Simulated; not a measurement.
## Cu(111) / 1 layer Ru(0001) / Cu(111): resistance against film thickness

Aim: what a thin film of another metal adds to the resistance, first Cu(111) / 1 layer Ru(0001) / Cu(111).

Calculated with an electronic-structure code; plane-wave DFT, PBE, PAW files; ballistic transport by layer matching (Landauer), zero bias; PAW set soft_1, in the first sound run; inputs show where later runs differ.

Report form: the programs' logs are mostly left out.

## (1) Set-up

The cell holds 9 atoms: 8 Cu and 1 Ru. Cell: a = 2.556 Å, b = 2.556 Å, c = 19.096 Å, α = 90.0°, β = 90.0°, γ = 120.0°. It derives from Cu and Ru. Regions: lead, 8 atoms (8 Cu); films, 1 atom (1 Ru). The structure is stacked along c, and the current runs across the ab planes.

Coordinates:

```cif
data_structure
_symmetry_space_group_name_H-M 'P 1'
_symmetry_Int_Tables_number 1
_cell_length_a 2.5562
_cell_length_b 2.5562
_cell_length_c 19.0957
_cell_angle_alpha 90.000
_cell_angle_beta 90.000
_cell_angle_gamma 120.000
_cell_volume 108.05
loop_
_atom_site_label
_atom_site_type_symbol
_atom_site_fract_x
_atom_site_fract_y
_atom_site_fract_z
_atom_site_occupancy
Cu1 Cu 0.00000 0.00000 0.05465 1
Cu2 Cu 0.33333 0.66667 0.16394 1
Cu3 Cu 0.66667 0.33333 0.27324 1
Cu4 Cu 0.00000 0.00000 0.38254 1
Ru5 Ru 0.33333 0.66667 0.50000 1
Cu6 Cu 0.66667 0.33333 0.61746 1
Cu7 Cu 0.00000 0.00000 0.72676 1
Cu8 Cu 0.33333 0.66667 0.83606 1
Cu9 Cu 0.66667 0.33333 0.94535 1
```

## (2) With 1 layer

The film is laid into the lead at the lead's in-plane lattice, and the cell closes on the lead's own image. The mesh across the current, 32×32, is finer than the density's, because channels open and close sharply across the zone. Energies from -1 to 1 eV in steps of 0.036 eV cover the slope of the Fermi function at 300 K, so the program can form a conductance.

Contents of input.yaml:

```yaml
crystal:
  lattice:
    - [2.5561627297, 0.0, 0.0]
    - [-1.2780813649, 2.2137018601, 0.0]
    - [0.0, 0.0, 19.0957334687]
  atoms:
    - { symbol: Cu, position: [0.0, 0.0, 0.0546482839] }
    - { symbol: Cu, position: [0.3333333333, 0.6666666667, 0.1639448518] }
    - { symbol: Cu, position: [0.6666666667, 0.3333333333, 0.2732414197] }
    - { symbol: Cu, position: [0.0, 0.0, 0.3825379875] }
    - { symbol: Ru, position: [0.3333333333, 0.6666666667, 0.5] }
    - { symbol: Cu, position: [0.6666666667, 0.3333333333, 0.6174620125] }
    - { symbol: Cu, position: [0.0, 0.0, 0.7267585803] }
    - { symbol: Cu, position: [0.3333333333, 0.6666666667, 0.8360551482] }
    - { symbol: Cu, position: [0.6666666667, 0.3333333333, 0.9453517161] }
kpoints:
  mp_grid: { grid: [17, 17, 2] }
hamiltonian:
  xc: pbe
  pseudopotentials: { kind: paw, paw: { folder: soft_1 } }
scf:
  occupations: { method: fermi_dirac, width: 0.1 }
output:
  transmission: { leads: [[0, 1]], kmesh: [32, 32], e_range: [-1.0, 1.0], de: 0.036 }
  write_potential: true
  write_density: true
  volumetric_format: npy
  elf: true
```

Command:

```console
> dft run input.yaml --threads 4 --pin off --max-ram 15360MiB --backend cpu --events-out ev --progress --plain --runs-dir out
```

Wall time 75 s (4 threads of Arm Neoverse V1, shared host); peak memory 0.87 GiB.

This step gave:

- free energy: -58879.5914 eV
- energy at zero smearing: -58879.5198 eV
- Fermi energy: 17.22 eV
- cell area: 5.659 Å²
- step of the lead's potential: 7.5 meV
- ballistic conductance of the lead: 1.08e15 S/m²
- estimated errors of the lead's conductance: 0, 2.9, 0.1 % (band edges, k-mesh, distance from neutral)
- lead conductance per cell: 0.7897 G₀
- conductance of the junction: 7.94e14 S/m²
- junction conductance per cell: 0.5799 G₀
- estimated errors of the junction's conductance: 0, 0, 3.3, 1.7, 1 % (energy step, band edges, k-mesh, leads' steps, distance from neutral)
- area resistance that the stack adds (contact term taken off, spin by spin): 0.3346 fΩ m²

Per spin. Table of transmission, zone mean by energy, zero at the Fermi level:

energy (eV), transmission, zone mean and a bar from the least value:
```
   -1.000      0.454 
   -0.964      0.468 ##
   -0.892      0.481 ####
   -0.856      0.483 ####
   -0.784      0.487 #####
   -0.748      0.487 #####
   -0.676      0.492 ######
   -0.640      0.501 #######
   -0.568      0.513 #########
   -0.532      0.517 #########
   -0.460      0.528 ###########
   -0.424      0.532 ###########
   -0.352      0.521 ##########
   -0.316      0.519 #########
   -0.244      0.539 ############
   -0.208      0.536 ############
   -0.136      0.540 ############
   -0.100      0.547 #############
   -0.028      0.566 ################
    0.008      0.586 ###################
    0.080      0.597 #####################
    0.116      0.597 #####################
    0.188      0.631 #########################
    0.224      0.615 #######################
    0.296      0.623 ########################
    0.332      0.624 ########################
    0.404      0.631 ##########################
    0.440      0.638 ###########################
    0.512      0.642 ###########################
    0.548      0.662 ##############################
    0.620      0.645 ###########################
    0.656      0.621 ########################
    0.728      0.638 ###########################
    0.764      0.643 ###########################
    0.836      0.641 ###########################
    0.872      0.639 ###########################
    0.944      0.634 ##########################
    0.980      0.631 #########################
```

Per spin. Open channels, zone mean, lead against energy, zero at the Fermi level:

```tsv
energy (eV)	open channels, zone mean, lead
-1.000	0.647
-0.928	0.671
-0.856	0.677
-0.784	0.688
-0.712	0.724
-0.676	0.724
-0.604	0.741
-0.532	0.735
-0.460	0.741
-0.388	0.753
-0.316	0.782
-0.244	0.794
-0.172	0.782
-0.100	0.782
-0.028	0.788
0.008	0.788
0.080	0.800
0.152	0.835
0.224	0.835
0.296	0.823
0.368	0.823
0.440	0.817
0.512	0.817
0.584	0.829
0.656	0.817
0.692	0.829
0.764	0.847
0.836	0.847
0.908	0.847
0.980	0.841
```

Transmission over k1 and k2. At 0.0080 eV from the Fermi level.

Values, 12 rows by 16 columns, each cell a mean:
```
0.904 0.897 0.907 0.953 0.960 0.956 0.913 0.911 0.902 0.861 0.297 0.000 0.000 0.000 0.178 0.567
0.756 0.937 0.990 0.964 0.790 0.733 0.748 0.964 0.983 0.947 0.530 0.037 0.000 0.000 0.000 0.059
0.764 0.987 0.903 0.925 0.805 0.492 0.523 0.809 0.926 0.885 0.973 0.718 0.118 0.000 0.000 0.000
0.735 0.989 0.739 0.519 0.655 0.454 0.284 0.363 0.569 0.636 0.508 0.934 0.891 0.276 0.000 0.000
0.844 0.955 0.774 0.520 0.502 0.209 0.032 0.019 0.083 0.267 0.451 0.563 0.906 0.864 0.806 0.578
0.911 0.950 0.985 0.907 0.700 0.292 0.014 0.000 0.000 0.015 0.258 0.668 0.905 0.982 0.959 0.893
0.862 0.874 0.960 0.964 0.784 0.550 0.184 0.014 0.000 0.000 0.063 0.414 0.724 0.870 0.970 0.900
0.539 0.287 0.468 0.935 0.838 0.453 0.463 0.334 0.147 0.072 0.166 0.406 0.516 0.423 0.985 0.905
0.310 0.000 0.000 0.306 0.892 0.934 0.627 0.777 0.664 0.472 0.460 0.661 0.769 0.605 0.988 0.947
0.281 0.000 0.000 0.000 0.117 0.686 0.927 0.964 0.952 0.738 0.382 0.561 0.883 0.972 0.973 0.900
0.628 0.000 0.000 0.000 0.000 0.026 0.830 0.936 0.980 0.933 0.922 0.925 0.954 0.968 0.975 0.921
0.870 0.676 0.215 0.229 0.236 0.190 0.738 0.855 0.904 0.949 0.766 0.816 0.823 0.722 0.917 0.880
```
Columns: k1 (b1) from -0.5 to 0.469; rows upwards: k2 (b2) from -0.5 to 0.469.

Open channels over k1 and k2. At 0.0080 eV from the Fermi level.

Values, 12 rows by 16 columns, each cell a mean:
```
1.00 1.00 1.00 1.00 1.00 1.00 1.00 1.00 1.00 1.00 0.31 0.00 0.00 0.00 0.19 0.69
1.00 1.00 1.00 1.00 1.00 1.00 1.00 1.00 1.00 1.00 0.75 0.06 0.00 0.00 0.00 0.06
1.00 1.00 1.00 1.00 1.00 1.00 1.00 1.00 1.00 1.00 1.00 0.88 0.19 0.00 0.00 0.00
1.00 1.00 1.00 1.00 1.00 1.00 1.00 1.00 1.00 1.00 1.00 1.00 1.00 0.44 0.00 0.00
1.00 1.00 1.00 1.00 1.00 1.00 0.75 0.50 0.69 1.00 1.00 1.00 1.00 1.00 0.88 0.69
1.00 1.00 1.00 1.00 1.00 1.00 0.50 0.00 0.00 0.44 1.00 1.00 1.00 1.00 1.00 1.00
1.00 1.00 1.00 1.00 1.00 1.00 1.00 0.44 0.00 0.00 1.00 1.00 1.00 1.00 1.00 1.00
0.75 0.31 0.69 1.00 1.00 1.00 1.00 1.00 0.88 0.88 1.00 1.00 1.00 1.00 1.00 1.00
0.50 0.00 0.00 0.44 1.00 1.00 1.00 1.00 1.00 1.00 1.00 1.00 1.00 1.00 1.00 1.00
0.50 0.00 0.00 0.00 0.19 0.88 1.00 1.00 1.00 1.00 1.00 1.00 1.00 1.00 1.00 1.00
0.75 0.00 0.00 0.00 0.00 0.06 0.94 1.00 1.00 1.00 1.00 1.00 1.00 1.00 1.00 1.00
1.00 0.75 0.38 0.38 0.38 0.38 0.88 1.00 1.00 1.00 1.00 1.00 1.00 1.00 1.00 1.00
```
Columns: k1 (b1) from -0.5 to 0.469; rows upwards: k2 (b2) from -0.5 to 0.469.

Electrostatic potential energy in the ca plane at fractional y = 0.667, with atoms of Cu and Ru within 0.2 Å of it. With pseudopotentials it is smooth inside the atoms' cores, unlike the true potential.

Ten even steps from '0' (-57 eV) to '9' (19 eV), each cell a mean:
```
86689999999976799976799998999986789976799999
86689999999976799976799998899986789976799999
98899987789987899988899865689987899988899977
99999852369999999999999620169999999999999732
99999730048999999999999400038999999999999510
99999720048999999999998400038999999999999510
99999852369999999999999620169999999999999732
98899986789988899988899864689998899988899976
```
Columns run along c (16.0 Å, from fractional 0.02 to 0.86 of the cell; values clipped at the 3rd and 97th percentile), rows up along a (2.6 Å). Atoms in or near the plane, at fractional coordinates: Cu at (0.16, 0.33), Ru at (0.50, 0.33), Cu at (0.84, 0.33).

Valence density in the ca plane at fractional y = 0.667, with atoms of Cu and Ru within 0.2 Å of it. It is the smooth field of the valence electrons, not physical close to the nuclei.

Ten steps, logarithmic in the rise over the least value, from '0' (0 e/Å³) to '9' (47 e/Å³), each cell a mean:
```
12210000000012200022100011100012200012200000
12210000000012200022100011100012210012100000
01100012100011100011100123210011100011100012
00000146620000000000000245520000000000000256
00000169841000000000001366641000000000000489
00000169941000000000001366641000000000000489
00000146630000000000000245530000000000000256
01100012210001100011100123310001100011100022
```
Columns run along c (16.0 Å, from fractional 0.02 to 0.86 of the cell), rows up along a (2.6 Å). Atoms in or near the plane, at fractional coordinates: Cu at (0.16, 0.33), Ru at (0.50, 0.33), Cu at (0.84, 0.33).

ELF in the ca plane at fractional y = 0.667, with atoms of Cu and Ru within 0.2 Å of it. It is the smooth field of the valence electrons, not physical close to the nuclei.

Values, 5 rows by 16 columns, each cell a mean:
```
0.16 0.19 0.22 0.23 0.16 0.18 0.18 0.16 0.27 0.28 0.23 0.16 0.19 0.16 0.20 0.21
0.17 0.20 0.17 0.19 0.18 0.19 0.19 0.18 0.27 0.37 0.23 0.17 0.20 0.17 0.20 0.17
0.22 0.23 0.27 0.20 0.24 0.22 0.22 0.25 0.41 0.57 0.30 0.22 0.23 0.22 0.23 0.29
0.24 0.24 0.34 0.22 0.26 0.24 0.23 0.27 0.44 0.57 0.32 0.25 0.24 0.24 0.23 0.37
0.18 0.20 0.17 0.18 0.19 0.19 0.19 0.20 0.30 0.45 0.24 0.17 0.21 0.18 0.20 0.16
```
Columns run along c (16.0 Å, from fractional 0.02 to 0.86 of the cell), rows up along a (2.6 Å). Atoms in or near the plane, at fractional coordinates: Cu at (0.16, 0.33), Ru at (0.50, 0.33), Cu at (0.84, 0.33).

The lead's potential steps by 7.5 meV from period to period, small in itself. The program estimates the junction's conductance to 3.3 % from the k-mesh, 1 % from the leads' distance from neutral and 1.7 % from their steps.

By hand: 1/G − 1/G_lead = 1/0.7940 − 1/1.081 = 0.335 fΩ m² with G in 10¹⁵ S/m².

## (3) With 3 layers, film layers 3

The stack now holds 3 film layers; the k-mesh follows the cell, and the energies span -0.27 to 0.27 eV.

System of this step: Cu(111) / 3 layers Ru(0001) / Cu(111). The cell holds 11 atoms: 8 Cu and 3 Ru. Cell: a = 2.556 Å, b = 2.556 Å, c = 23.894 Å, α = 90.0°, β = 90.0°, γ = 120.0°. It derives from Cu and Ru. Regions: lead, 8 atoms (8 Cu); films, 3 atoms (3 Ru). The structure is stacked along c, and the current runs across the ab planes.

Contents of input.yaml:

```yaml
crystal:
  lattice:
    - [2.5561627297, 0.0, 0.0]
    - [-1.2780813649, 2.2137018601, 0.0]
    - [0.0, 0.0, 23.8936303404]
  atoms:
    - { symbol: Cu, position: [0.0, 0.0, 0.0436747807] }
    - { symbol: Cu, position: [0.3333333333, 0.6666666667, 0.131024342] }
    - { symbol: Cu, position: [0.6666666667, 0.3333333333, 0.2183739034] }
    - { symbol: Cu, position: [0.0, 0.0, 0.3057234647] }
    - { symbol: Ru, position: [0.3333333333, 0.6666666667, 0.3995988302] }
    - { symbol: Ru, position: [0.6666666667, 0.3333333333, 0.5] }
    - { symbol: Ru, position: [0.3333333333, 0.6666666667, 0.6004011698] }
    - { symbol: Cu, position: [0.6666666667, 0.3333333333, 0.6942765353] }
    - { symbol: Cu, position: [0.0, 0.0, 0.7816260966] }
    - { symbol: Cu, position: [0.3333333333, 0.6666666667, 0.868975658] }
    - { symbol: Cu, position: [0.6666666667, 0.3333333333, 0.9563252193] }
kpoints:
  mp_grid: { grid: [17, 17, 2] }
hamiltonian:
  xc: pbe
  pseudopotentials: { kind: paw, paw: { folder: soft_1 } }
scf:
  occupations: { method: fermi_dirac, width: 0.1 }
output:
  transmission:
    leads: [[0, 1]]
    kmesh: [32, 32]
    e_range: [-0.27, 0.27]
    de: 0.036
  write_potential: true
  write_density: true
  volumetric_format: npy
```

Elapsed: 77 s, on 4 threads; peak memory 1.1 GiB; 4.9 min of CPU time.

This step gave:

- free energy: -70636.2653 eV
- energy at zero smearing: -70636.1570 eV
- Fermi energy: 18.46 eV
- step of the lead's potential: 6.3 meV
- lead conductance per cell: 0.7896 G₀
- conductance of the junction: 7.73e14 S/m²
- junction conductance per cell: 0.5642 G₀
- estimated errors of the junction's conductance: 0.2, 0, 3.6, 3.1, 0.4 % (energy step, band edges, k-mesh, leads' steps, distance from neutral)
- area resistance that the stack adds (contact term taken off, spin by spin): 0.3694 fΩ m²

Per spin. Table of transmission, zone mean by energy, zero at the Fermi level:

```tsv
energy (eV)	transmission, zone mean
-0.270	0.523
-0.234	0.518
-0.198	0.506
-0.162	0.519
-0.126	0.513
-0.090	0.530
-0.054	0.560
-0.018	0.572
0.018	0.566
0.054	0.567
0.090	0.548
0.126	0.555
0.162	0.534
0.198	0.543
0.234	0.551
0.270	0.542
```

The conductance of the junction is 7.7e14 S/m², 2.7 % under the 7.9e14 S/m² of the last finished run, within the error estimates, leads' steps apart, of 3.3 and 3.6 %.

## (4) With 5 layers, k-mesh 17×17×1, film layers 5

The stack now holds 5 film layers; the k-mesh follows the cell, and the energies span -0.27 to 0.27 eV.

System of this step: Cu(111) / 5 layers Ru(0001) / Cu(111). The cell holds 13 atoms: 8 Cu and 5 Ru. Its edges and angles: a = 2.556 Å, b = 2.556 Å, c = 28.692 Å, α = 90.0°, β = 90.0°, γ = 120.0°. It derives from Cu and Ru. Regions: lead, 8 atoms (8 Cu); films, 5 atoms (5 Ru). The structure is stacked along c, and the current runs across the ab planes.

input.yaml, the sections that differ from step 3:

```yaml
crystal:
  lattice:
    - [2.5561627297, 0.0, 0.0]
    - [-1.2780813649, 2.2137018601, 0.0]
    - [0.0, 0.0, 28.6915272122]
  atoms:
    - { symbol: Cu, position: [0.0, 0.0, 0.0363713321] }
    - { symbol: Cu, position: [0.3333333333, 0.6666666667, 0.1091139963] }
    - { symbol: Cu, position: [0.6666666667, 0.3333333333, 0.1818566605] }
    - { symbol: Cu, position: [0.0, 0.0, 0.2545993247] }
    - { symbol: Ru, position: [0.3333333333, 0.6666666667, 0.3327765254] }
    - { symbol: Ru, position: [0.6666666667, 0.3333333333, 0.4163882627] }
    - { symbol: Ru, position: [0.3333333333, 0.6666666667, 0.5] }
    - { symbol: Ru, position: [0.6666666667, 0.3333333333, 0.5836117373] }
    - { symbol: Ru, position: [0.3333333333, 0.6666666667, 0.6672234746] }
    - { symbol: Cu, position: [0.6666666667, 0.3333333333, 0.7454006753] }
    - { symbol: Cu, position: [0.0, 0.0, 0.8181433395] }
    - { symbol: Cu, position: [0.3333333333, 0.6666666667, 0.8908860037] }
    - { symbol: Cu, position: [0.6666666667, 0.3333333333, 0.9636286679] }
kpoints:
  mp_grid: { grid: [17, 17, 1] }
# hamiltonian, scf, output: as in step 3
```

Run time: 72 s. Hardware: 4 threads; peak memory 1.1 GiB; 4.5 min of CPU time.

Numbers from this step:

```yaml
free_energy: -82392.9787 eV
energy_at_zero_smearing: -82392.8331 eV
fermi_energy: 19.29 eV
lead_conductance_per_cell: 0.7897 G₀
conductance_of_the_junction: 6.49e14 S/m²
junction_conductance_per_cell: 0.4737 G₀
estimated_errors_of_the_junction_s_conductance: 0.4, 0, 5.6, 5.9, 1.7 % (energy step, band edges, k-mesh, leads' steps, distance from neutral)
area_resistance_that_the_stack_adds_contact_term_taken_off_spin_by_spin: 0.6170 fΩ m²
```

Per spin. The transmission, zone mean by energy, zero at the Fermi level:

```tsv
energy (eV)	transmission, zone mean
-0.270	0.454
-0.234	0.450
-0.198	0.441
-0.162	0.483
-0.126	0.487
-0.090	0.506
-0.054	0.502
-0.018	0.487
0.018	0.448
0.054	0.460
0.090	0.473
0.126	0.493
0.162	0.521
0.198	0.538
0.234	0.549
0.270	0.543
```

The conductance of the junction is 6.5e14 S/m², 16 % under the 7.7e14 S/m² of the last finished run.

## (5) With 7 layers, k-mesh 17×17×1, film layers 7

The stack now holds 7 film layers; the k-mesh follows the cell, and the energies span -0.27 to 0.27 eV.

System of this step: Cu(111) / 7 layers Ru(0001) / Cu(111). The cell holds 15 atoms: 8 Cu and 7 Ru. Cell: a = 2.556 Å, b = 2.556 Å, c = 33.489 Å, α = 90.0°, β = 90.0°, γ = 120.0°. It derives from Cu and Ru. Regions: lead, 8 atoms (8 Cu); films, 7 atoms (7 Ru). The structure is stacked along c, and the current runs across the ab planes.

input.yaml, the sections that differ from step 4:

```yaml
crystal:
  lattice:
    - [2.5561627297, 0.0, 0.0]
    - [-1.2780813649, 2.2137018601, 0.0]
    - [0.0, 0.0, 33.4894240839]
  atoms:
    - { symbol: Cu, position: [0.0, 0.0, 0.0311605557] }
    - { symbol: Cu, position: [0.3333333333, 0.6666666667, 0.0934816671] }
    - { symbol: Cu, position: [0.6666666667, 0.3333333333, 0.1558027785] }
    - { symbol: Cu, position: [0.0, 0.0, 0.2181238899] }
    - { symbol: Ru, position: [0.3333333333, 0.6666666667, 0.2851009534] }
    - { symbol: Ru, position: [0.6666666667, 0.3333333333, 0.3567339689] }
    - { symbol: Ru, position: [0.3333333333, 0.6666666667, 0.4283669845] }
    - { symbol: Ru, position: [0.6666666667, 0.3333333333, 0.5] }
    - { symbol: Ru, position: [0.3333333333, 0.6666666667, 0.5716330155] }
    - { symbol: Ru, position: [0.6666666667, 0.3333333333, 0.6432660311] }
    - { symbol: Ru, position: [0.3333333333, 0.6666666667, 0.7148990466] }
    - { symbol: Cu, position: [0.6666666667, 0.3333333333, 0.7818761101] }
    - { symbol: Cu, position: [0.0, 0.0, 0.8441972215] }
    - { symbol: Cu, position: [0.3333333333, 0.6666666667, 0.9065183329] }
    - { symbol: Cu, position: [0.6666666667, 0.3333333333, 0.9688394443] }
# kpoints, hamiltonian, scf, output: as in step 4
```

Run time: 93 s. Hardware: 4 threads; peak memory 1.3 GiB.

Numbers from this step:

```
free energy                                                                : -94149.7032 eV
energy at zero smearing                                                    : -94149.5269 eV
Fermi energy                                                               : 19.87 eV
step of the lead's potential                                               : 6.4 meV
lead conductance per cell                                                  : 0.7898 G₀
conductance of the junction                                                : 6.53e14 S/m²
junction conductance per cell                                              : 0.4768 G₀
estimated errors of the junction's conductance                             : 0.1, 0, 5, 5.5, 0.9 % (energy step, band edges, k-mesh, leads' steps, distance from neutral)
area resistance that the stack adds (contact term taken off, spin by spin) : 0.6069 fΩ m²
```

Per spin. Table of transmission, zone mean by energy, zero at the Fermi level:

```tsv
energy (eV)	transmission, zone mean
-0.270	0.389
-0.234	0.397
-0.198	0.412
-0.162	0.409
-0.126	0.437
-0.090	0.464
-0.054	0.470
-0.018	0.472
0.018	0.483
0.054	0.481
0.090	0.492
0.126	0.488
0.162	0.514
0.198	0.553
0.234	0.568
0.270	0.593
```

The conductance of the junction is 6.5e14 S/m², 0.67 % over the 6.5e14 S/m² of the last finished run, within the error estimates, leads' steps apart, of 5.6 and 5 %.

[end of part 1 of 2]

[Logs are printed without paths, hosts, clocks, repeated set-up lines and the standing remarks that a program may print on its own settings, such as how far it seeks lower states.]

[Hosts, paths, dates, database ids (printed as entryN), source tags and the programs' standing remarks are cut or masked in the printed files.]
